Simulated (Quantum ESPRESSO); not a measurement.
## Collinear magnetic orders of AlNi3 with Quantum ESPRESSO

Wanted: the moments of AlNi3 and the energy of each order that was tried.

Program: Quantum ESPRESSO 7.5. Level of theory: PBE; plane waves with GBRV 1.5 PBE potentials, no spin-orbit coupling. Results are calculated unless marked as measured.

### Step 1. Set-up

The structure is cubic, space group Pm-3m (No. 221). Conventional cell: a = 3.523 Å, b = 3.523 Å, c = 3.523 Å, α = 90.00°, β = 90.00°, γ = 90.00°. Al has 12 Ni at 2.49 Å nearest. Ni has 4 Al at 2.49 Å and 8 Ni at 2.49 Å nearest. Farther neighbours are not listed.

The cell comes from Materials Project 2023-11-01, a database of computed structures, and need not be the stable phase.

### Step 2. Start 1: ferro +++

The signs are those of the starting moments on the seeded atoms, the atoms that are given a moment.

pw.in

```
&CONTROL
  calculation = 'scf'
  prefix = 'pwscf'
  outdir = './tmp'
  pseudo_dir = './pseudo'
  disk_io = 'nowf'
  tprnfor = .true.
  tstress = .true.
/
&SYSTEM
  ibrav = 0
  celldm(1) = 8
  nat = 4
  ntyp = 2
  ecutwfc = 40
  ecutrho = 280
  nbnd = 39
  occupations = 'smearing'
  smearing = 'fd'
  degauss = 0.00367493
  nspin = 2
  starting_magnetization(1) = 0
  starting_magnetization(2) = 0.0556
/
&ELECTRONS
  conv_thr = 8d-09
  electron_maxstep = 150
  mixing_beta = 0.3
/
ATOMIC_SPECIES
Al     26.9815 al_pbe_v1.uspp.F.UPF
Ni     58.6934 ni_pbe_v1.4.uspp.F.UPF
CELL_PARAMETERS alat
   0.8322010694414    0.0000000000000    0.0000000000000
   0.0000000000000    0.8322010694414    0.0000000000000
   0.0000000000000    0.0000000000000    0.8322010694414
ATOMIC_POSITIONS crystal
Al      0.0000000000    0.0000000000    0.0000000000
Ni      0.0000000000    0.5000000000    0.5000000000
Ni      0.5000000000    0.0000000000    0.5000000000
Ni      0.5000000000    0.5000000000    0.0000000000
K_POINTS automatic
10 10 10 0 0 0
```

Command:

```
OMP_NUM_THREADS=1 mpirun -n 4 pw.x -nk 4 -in pw.in > pw.out
```

The program printed:

```text
Program PWSCF v.7.5 starts

     Message from routine setup:
     using ibrav=0 with symmetry is DISCOURAGED, use correct ibrav instead

     K-points division:     npool     =       4
     Subspace diagonalization in iterative solution of the eigenvalue problem:

     G-vector sticks info
     --------------------
     sticks:   dense  smooth     PW     G-vecs:    dense   smooth      PW
     Sum         989     561    177                23439    10059    1839

     Using Slab Decomposition

     bravais-lattice index     =            0
     lattice parameter (alat)  =       8.0000  a.u.
     unit-cell volume          =     295.0902 (a.u.)^3
     number of atoms/cell      =            4
     number of atomic types    =            2
     number of electrons       =        57.00
     number of Kohn-Sham states=           39
     kinetic-energy cutoff     =      40.0000  Ry
     charge density cutoff     =     280.0000  Ry
     scf convergence threshold =      8.0E-09
     mixing beta               =       0.3000
     number of iterations used =            8  plain     mixing
     Exchange-correlation=  SLA  PW   PBX  PBC
                           (   1   4   3   4   0   0   0)

     celldm(1)=   8.000000  celldm(2)=   0.000000  celldm(3)=   0.000000
     celldm(4)=   0.000000  celldm(5)=   0.000000  celldm(6)=   0.000000

     crystal axes: (cart. coord. in units of alat)
               a(1) = (   0.832201   0.000000   0.000000 )
               a(2) = (   0.000000   0.832201   0.000000 )
               a(3) = (   0.000000   0.000000   0.832201 )

     reciprocal axes: (cart. coord. in units 2 pi/alat)
               b(1) = (  1.201633  0.000000  0.000000 )
               b(2) = (  0.000000  1.201633  0.000000 )
               b(3) = (  0.000000  0.000000  1.201633 )

     PseudoPot. # 1 for Al read from file:
     al_pbe_v1.uspp.F.UPF
     Pseudo is Ultrasoft + core correction, Zval =  3.0
     Generated by new atomic code, or converted to UPF format
     Using radial grid of  893 points,  3 beta functions with:
                l(1) =   0
                l(2) =   1
                l(3) =   2
     Q(r) pseudized with  8 coefficients,  rinner =    0.900   0.900   0.900
                                                       0.900   0.900

     PseudoPot. # 2 for Ni read from file:
     ni_pbe_v1.4.uspp.F.UPF
     Pseudo is Ultrasoft + core correction, Zval = 18.0
     Generated by new atomic code, or converted to UPF format
     Using radial grid of  865 points,  6 beta functions with:
                l(1) =   0
                l(2) =   0
                l(3) =   1
                l(4) =   1
                l(5) =   2
                l(6) =   2
     Q(r) pseudized with 10 coefficients,  rinner =    0.980   0.980   0.980
                                                       0.980   0.980

     atomic species   valence    mass     pseudopotential
     Al                3.00    26.98150     Al( 1.00)
     Ni               18.00    58.69340     Ni( 1.00)

     Starting magnetic structure
     atomic species   magnetization
     Al              0.000
     Ni              0.056

     48 Sym. Ops., with inversion, found

   Cartesian axes

     site n.     atom                  positions (alat units)
         1        Al     tau(   1) = (   0.0000000   0.0000000   0.0000000  )
         2        Ni     tau(   2) = (   0.0000000   0.4161005   0.4161005  )
         3        Ni     tau(   3) = (   0.4161005   0.0000000   0.4161005  )
         4        Ni     tau(   4) = (   0.4161005   0.4161005   0.0000000  )

     number of k points=    56  Fermi-Dirac smearing, width (Ry)=  0.0037
                       cart. coord. in units 2pi/alat
        k(    1) = (   0.0000000   0.0000000   0.0000000), wk =   0.0010000
        k(    2) = (   0.0000000   0.0000000   0.1201633), wk =   0.0060000
        k(    3) = (   0.0000000   0.0000000   0.2403265), wk =   0.0060000
        k(    4) = (   0.0000000   0.0000000   0.3604898), wk =   0.0060000
        k(    5) = (   0.0000000   0.0000000   0.4806531), wk =   0.0060000
        [... 51 further k-points ...]

     Dense  grid:    23439 G-vectors     FFT dimensions: (  36,  36,  36)

     Smooth grid:    10059 G-vectors     FFT dimensions: (  27,  27,  27)

     Check: negative core charge=   -0.000014
     Generating pointlists ...
     new r_m :   0.2427 (alat units)  1.9419 (a.u.) for type    1
     new r_m :   0.2427 (alat units)  1.9419 (a.u.) for type    2

     Initial potential from superposition of free atoms

     starting charge      50.9975, renormalised to      57.0000
     Starting wfcs are   43 randomized atomic wfcs

     Self-consistent Calculation

     iteration #  1     ecut=    40.00 Ry     beta= 0.30
     Davidson diagonalization with overlap
     ethr =  1.00E-02,  avg # of iterations =  5.9

     total energy              =   -1000.87500677 Ry
     estimated scf accuracy    <     137.73236195 Ry

     total magnetization       =     0.35 Bohr mag/cell
     absolute magnetization    =     0.42 Bohr mag/cell

     iteration #  2     ecut=    40.00 Ry     beta= 0.30
     Davidson diagonalization with overlap
     ethr =  1.00E-02,  avg # of iterations =  3.1

     total energy              =   -1034.76860664 Ry
     estimated scf accuracy    <      22.74265086 Ry

     total magnetization       =     0.06 Bohr mag/cell
     absolute magnetization    =     0.16 Bohr mag/cell

     iteration #  3     ecut=    40.00 Ry     beta= 0.30
     Davidson diagonalization with overlap
     ethr =  1.00E-02,  avg # of iterations =  2.0

     total energy              =   -1036.95397643 Ry
     estimated scf accuracy    <       1.18507091 Ry

     total magnetization       =     0.57 Bohr mag/cell
     absolute magnetization    =     0.75 Bohr mag/cell

     [... further iterations left out ...]

     iteration # 14     ecut=    40.00 Ry     beta= 0.30
     Davidson diagonalization with overlap
     ethr =  1.94E-09,  avg # of iterations =  1.2

     total energy              =   -1036.66097689 Ry
     estimated scf accuracy    <       0.00000031 Ry

     total magnetization       =     0.69 Bohr mag/cell
     absolute magnetization    =     0.87 Bohr mag/cell

     iteration # 15     ecut=    40.00 Ry     beta= 0.30
     Davidson diagonalization with overlap
     ethr =  5.39E-10,  avg # of iterations =  2.1

     total energy              =   -1036.66097712 Ry
     estimated scf accuracy    <       0.00000001 Ry

     total magnetization       =     0.69 Bohr mag/cell
     absolute magnetization    =     0.87 Bohr mag/cell

     iteration # 16     ecut=    40.00 Ry     beta= 0.30
     Davidson diagonalization with overlap
     ethr =  2.60E-11,  avg # of iterations =  2.5

     total energy              =   -1036.66097715 Ry
     estimated scf accuracy    <       0.00000007 Ry

     total magnetization       =     0.69 Bohr mag/cell
     absolute magnetization    =     0.87 Bohr mag/cell

     iteration # 17     ecut=    40.00 Ry     beta= 0.30
     Davidson diagonalization with overlap
     ethr =  2.60E-11,  avg # of iterations =  2.0

     Magnetic moment per site  (integrated on atomic sphere of radius R)
     atom   1 (R=0.243)  charge=  1.2931  magn= -0.0167
     atom   2 (R=0.243)  charge= 16.7990  magn=  0.2557
     atom   3 (R=0.243)  charge= 16.7990  magn=  0.2557
     atom   4 (R=0.243)  charge= 16.7990  magn=  0.2557

     End of self-consistent calculation

     Number of k-points >= 100: set verbosity='high' to print the bands.

     the Fermi energy is    16.2311 ev

!    total energy              =   -1036.66097716 Ry
     estimated scf accuracy    <          7.2E-11 Ry
     smearing contrib. (-TS)   =      -0.00211854 Ry
     internal energy E=F+TS    =   -1036.65885863 Ry

     The total energy is F=E-TS. E is the sum of the following terms:
     one-electron contribution =    -686.73673650 Ry
     hartree contribution      =     377.84188460 Ry
     xc contribution           =    -111.24418182 Ry
     ewald contribution        =    -616.51982490 Ry

     total magnetization       =     0.69 Bohr mag/cell
     absolute magnetization    =     0.87 Bohr mag/cell

     convergence has been achieved in  17 iterations

     Forces acting on atoms (cartesian axes, Ry/au):

     atom    1 type  1   force =     0.00000000    0.00000000    0.00000000
     atom    2 type  2   force =     0.00000000    0.00000000    0.00000000
     atom    3 type  2   force =     0.00000000    0.00000000    0.00000000
     atom    4 type  2   force =     0.00000000    0.00000000    0.00000000

     Total force =     0.000000     Total SCF correction =     0.000000

     Computing stress (Cartesian axis) and pressure

          total   stress  (Ry/bohr**3)                   (kbar)     P=       21.85
   0.00014855   0.00000000   0.00000000           21.85        0.00        0.00
   0.00000000   0.00014855   0.00000000            0.00       21.85        0.00
   0.00000000   0.00000000   0.00014855            0.00        0.00       21.85

=------------------------------------------------------------------------------=
   JOB DONE.
=------------------------------------------------------------------------------=
```

It took 43 s on 4 MPI ranks of Arm Neoverse V2, shared host; peak memory 0.39 GiB; 2.8 min of CPU time.

Spin moment in the atom's sphere by atom:

| atom | spin moment in the atom's sphere (μB) |
| --- | --- |
| Al1 | -0.017 |
| Ni2 | 0.256 |
| Ni3 | 0.256 |
| Ni4 | 0.256 |

This step gave:

- smearing term TS: 0.02882 eV
- pressure: 2.185 GPa
- magnetization: 0.688 μB
- absolute magnetization: 0.866 μB
- final state: ferromagnetic

### Step 3. Start 2: antiferro q=(0,1/2,1/2) +−+−+−

This order needs a doubled cell of 8 atoms. The wavevector q is in fractions of the reciprocal vectors of the crystal's primitive cell, as the cells of these inputs are built from it; moments change sign between cells as cos(2π q·R).

pw.in

```
&CONTROL
  calculation = 'scf'
  prefix = 'pwscf'
  outdir = './tmp'
  pseudo_dir = './pseudo'
  disk_io = 'nowf'
  tprnfor = .true.
  tstress = .true.
/
&SYSTEM
  ibrav = 0
  celldm(1) = 8
  nat = 8
  ntyp = 3
  ecutwfc = 40
  ecutrho = 280
  nbnd = 71
  occupations = 'smearing'
  smearing = 'fd'
  degauss = 0.00367493
  nspin = 2
  starting_magnetization(1) = 0
  starting_magnetization(2) = 0.0556
  starting_magnetization(3) = -0.0556
/
&ELECTRONS
  conv_thr = 1.6d-08
  electron_maxstep = 150
  mixing_beta = 0.3
/
ATOMIC_SPECIES
Al     26.9815 al_pbe_v1.uspp.F.UPF
Ni1    58.6934 ni_pbe_v1.4.uspp.F.UPF
Ni2    58.6934 ni_pbe_v1.4.uspp.F.UPF
CELL_PARAMETERS alat
   0.8322010694414    0.0000000000000    0.0000000000000
   0.0000000000000    1.6644021388828    0.0000000000000
   0.0000000000000    0.8322010694414    0.8322010694414
ATOMIC_POSITIONS crystal
Al      0.0000000000    0.0000000000    0.0000000000
Al      0.0000000000    0.5000000000    0.0000000000
Ni1     0.0000000000    0.0000000000    0.5000000000
Ni2     0.0000000000    0.5000000000    0.5000000000
Ni1     0.5000000000    0.7500000000    0.5000000000
Ni2     0.5000000000    0.2500000000    0.5000000000
Ni1     0.5000000000    0.2500000000    0.0000000000
Ni2     0.5000000000    0.7500000000    0.0000000000
K_POINTS automatic
10 5 10 0 0 0
```

The program printed:

```text
[banner, memory and clock lines left out]
Program PWSCF v.7.5 starts

     Message from routine setup:
     using ibrav=0 with symmetry is DISCOURAGED, use correct ibrav instead

     bravais-lattice index     =            0
     lattice parameter (alat)  =       8.0000  a.u.
     unit-cell volume          =     590.1804 (a.u.)^3
     number of atoms/cell      =            8
     number of atomic types    =            3
     number of electrons       =       114.00
     number of Kohn-Sham states=           71
     kinetic-energy cutoff     =      40.0000  Ry
     charge density cutoff     =     280.0000  Ry
     scf convergence threshold =      1.6E-08
     mixing beta               =       0.3000
     number of iterations used =            8  plain     mixing
     Exchange-correlation=  SLA  PW   PBX  PBC
                           (   1   4   3   4   0   0   0)

     celldm(1)=   8.000000  celldm(2)=   0.000000  celldm(3)=   0.000000
     celldm(4)=   0.000000  celldm(5)=   0.000000  celldm(6)=   0.000000

     crystal axes: (cart. coord. in units of alat)
               a(1) = (   0.832201   0.000000   0.000000 )
               a(2) = (   0.000000   1.664402   0.000000 )
               a(3) = (   0.000000   0.832201   0.832201 )

     reciprocal axes: (cart. coord. in units 2 pi/alat)
               b(1) = (  1.201633  0.000000  0.000000 )
               b(2) = (  0.000000  0.600816 -0.600816 )
               b(3) = (  0.000000  0.000000  1.201633 )

     PseudoPot. # 1 for Al read from file:
     al_pbe_v1.uspp.F.UPF
     Pseudo is Ultrasoft + core correction, Zval =  3.0

     PseudoPot. # 2 for Ni read from file:
     ni_pbe_v1.4.uspp.F.UPF
     Pseudo is Ultrasoft + core correction, Zval = 18.0

     PseudoPot. # 3 for Ni read from file:
     ni_pbe_v1.4.uspp.F.UPF
     Pseudo is Ultrasoft + core correction, Zval = 18.0

     atomic species   valence    mass     pseudopotential
     Al                3.00    26.98150     Al( 1.00)
     Ni1              18.00    58.69340     Ni( 1.00)
     Ni2              18.00    58.69340     Ni( 1.00)

     Starting magnetic structure
     atomic species   magnetization
     Al              0.000
     Ni1             0.056
     Ni2            -0.056

      4 Sym. Ops. (no inversion) found

   Cartesian axes

     site n.     atom                  positions (alat units)
         1        Al     tau(   1) = (   0.0000000   0.0000000   0.0000000  )
         2        Al     tau(   2) = (   0.0000000   0.8322011   0.0000000  )
         3        Ni1    tau(   3) = (   0.0000000   0.4161005   0.4161005  )
         4        Ni2    tau(   4) = (   0.0000000   1.2483016   0.4161005  )
         5        Ni1    tau(   5) = (   0.4161005   1.6644021   0.4161005  )
         6        Ni2    tau(   6) = (   0.4161005   0.8322011   0.4161005  )
         7        Ni1    tau(   7) = (   0.4161005   0.4161005   0.0000000  )
         8        Ni2    tau(   8) = (   0.4161005   1.2483016   0.0000000  )

     number of k points=   108  Fermi-Dirac smearing, width (Ry)=  0.0037

     Number of k-points >= 100: set verbosity='high' to print them.

     Dense  grid:    46771 G-vectors     FFT dimensions: (  36,  72,  54)

     Smooth grid:    20175 G-vectors     FFT dimensions: (  27,  54,  40)

     Check: negative core charge=   -0.000013
     Generating pointlists ...
     new r_m :   0.2427 (alat units)  1.9419 (a.u.) for type    1
     new r_m :   0.2427 (alat units)  1.9419 (a.u.) for type    2
     new r_m :   0.2427 (alat units)  1.9419 (a.u.) for type    3

     Initial potential from superposition of free atoms

     starting charge     101.9951, renormalised to     114.0000
     Starting wfcs are   86 randomized atomic wfcs

     Self-consistent Calculation

     iteration #  1     ecut=    40.00 Ry     beta= 0.30
     Davidson diagonalization with overlap
     ethr =  1.00E-02,  avg # of iterations =  7.3

     total energy              =   -2001.63871789 Ry
     estimated scf accuracy    <     275.70814730 Ry

     total magnetization       =     0.00 Bohr mag/cell
     absolute magnetization    =     1.13 Bohr mag/cell

     iteration #  2     ecut=    40.00 Ry     beta= 0.30
     Davidson diagonalization with overlap
     ethr =  1.00E-02,  avg # of iterations =  4.1

     total energy              =   -2069.53873518 Ry
     estimated scf accuracy    <      45.52207829 Ry

     total magnetization       =     0.00 Bohr mag/cell
     absolute magnetization    =     0.33 Bohr mag/cell

     [... further iterations left out ...]

     iteration # 23     ecut=    40.00 Ry     beta= 0.30
     Davidson diagonalization with overlap
     ethr =  4.74E-11,  avg # of iterations =  1.1

     total energy              =   -2073.32077944 Ry
     estimated scf accuracy    <       0.00000003 Ry

     total magnetization       =    -0.00 Bohr mag/cell
     absolute magnetization    =     0.00 Bohr mag/cell

     iteration # 24     ecut=    40.00 Ry     beta= 0.30
     Davidson diagonalization with overlap
     ethr =  2.50E-11,  avg # of iterations =  1.8

     Magnetic moment per site  (integrated on atomic sphere of radius R)
     atom   1 (R=0.243)  charge=  1.2918  magn=  0.0000
     atom   2 (R=0.243)  charge=  1.2918  magn=  0.0000
     atom   3 (R=0.243)  charge= 16.7992  magn= -0.0005
     atom   4 (R=0.243)  charge= 16.7992  magn= -0.0001
     atom   5 (R=0.243)  charge= 16.7992  magn= -0.0002
     atom   6 (R=0.243)  charge= 16.7992  magn= -0.0003
     atom   7 (R=0.243)  charge= 16.7992  magn= -0.0002
     atom   8 (R=0.243)  charge= 16.7992  magn= -0.0003

     End of self-consistent calculation

     Number of k-points >= 100: set verbosity='high' to print the bands.

     the Fermi energy is    16.1933 ev

!    total energy              =   -2073.32077945 Ry
     estimated scf accuracy    <          5.6E-09 Ry
     smearing contrib. (-TS)   =      -0.00618940 Ry
     internal energy E=F+TS    =   -2073.31459005 Ry

     The total energy is F=E-TS. E is the sum of the following terms:
     one-electron contribution =   -1373.52548589 Ry
     hartree contribution      =     755.73016770 Ry
     xc contribution           =    -222.47962205 Ry
     ewald contribution        =   -1233.03964981 Ry

     total magnetization       =    -0.00 Bohr mag/cell
     absolute magnetization    =     0.00 Bohr mag/cell

     convergence has been achieved in  24 iterations

     Forces acting on atoms (cartesian axes, Ry/au):

     atom    1 type  1   force =     0.00000000   -0.00000072   -0.00000072
     atom    2 type  1   force =     0.00000000    0.00000082    0.00000082
     atom    3 type  2   force =     0.00000000   -0.00001275   -0.00001275
     atom    4 type  3   force =     0.00000000    0.00001654    0.00001654
     atom    5 type  2   force =     0.00000000    0.00000422    0.00000024
     atom    6 type  3   force =     0.00000000   -0.00000796   -0.00000039
     atom    7 type  2   force =     0.00000000    0.00000024    0.00000422
     atom    8 type  3   force =     0.00000000   -0.00000039   -0.00000796

     Total force =     0.000032     Total SCF correction =     0.000093
     SCF correction compared to forces is large: reduce conv_thr to get better values

     Computing stress (Cartesian axis) and pressure

          total   stress  (Ry/bohr**3)                   (kbar)     P=       19.76
   0.00013438   0.00000000   0.00000000           19.77        0.00        0.00
   0.00000000   0.00013428   0.00000002            0.00       19.75        0.00
   0.00000000   0.00000002   0.00013428            0.00        0.00       19.75
```

It took 9.3 min on 4 MPI ranks; peak memory 1.1 GiB; 37 min of CPU time.

Spin moment in the atom's sphere by atom:

```
atom  spin moment in the atom's sphere (μB)
 Al1                                 0.0000
 Al2                                 0.0000
 Ni3                                -0.0005
 Ni4                                -0.0001
 Ni5                                -0.0002
 Ni6                                -0.0003
 Ni7                                -0.0002
 Ni8                                -0.0003
```

Read from the output:

* smearing term TS: 0.08421 eV
* pressure: 1.976 GPa
* magnetization: 0 μB
* absolute magnetization: 0 μB
* final state: non-magnetic

(Part 1 of 2 ends here.)

[Logs and program files are shortened in this print: banners, set-up blocks, solver, clock and traceback lines can be left out without a mark of their own.]

[Logs are printed without paths, hosts, clocks, repeated set-up lines and the standing remarks that a program may print on its own settings, such as how far it seeks lower states.]

[Hosts, paths, dates, database ids (printed as entryN), source tags and the programs' standing remarks are cut or masked in the printed files.]

[Where a cell is said to come from a database of computed structures, the database is the Materials Project.]
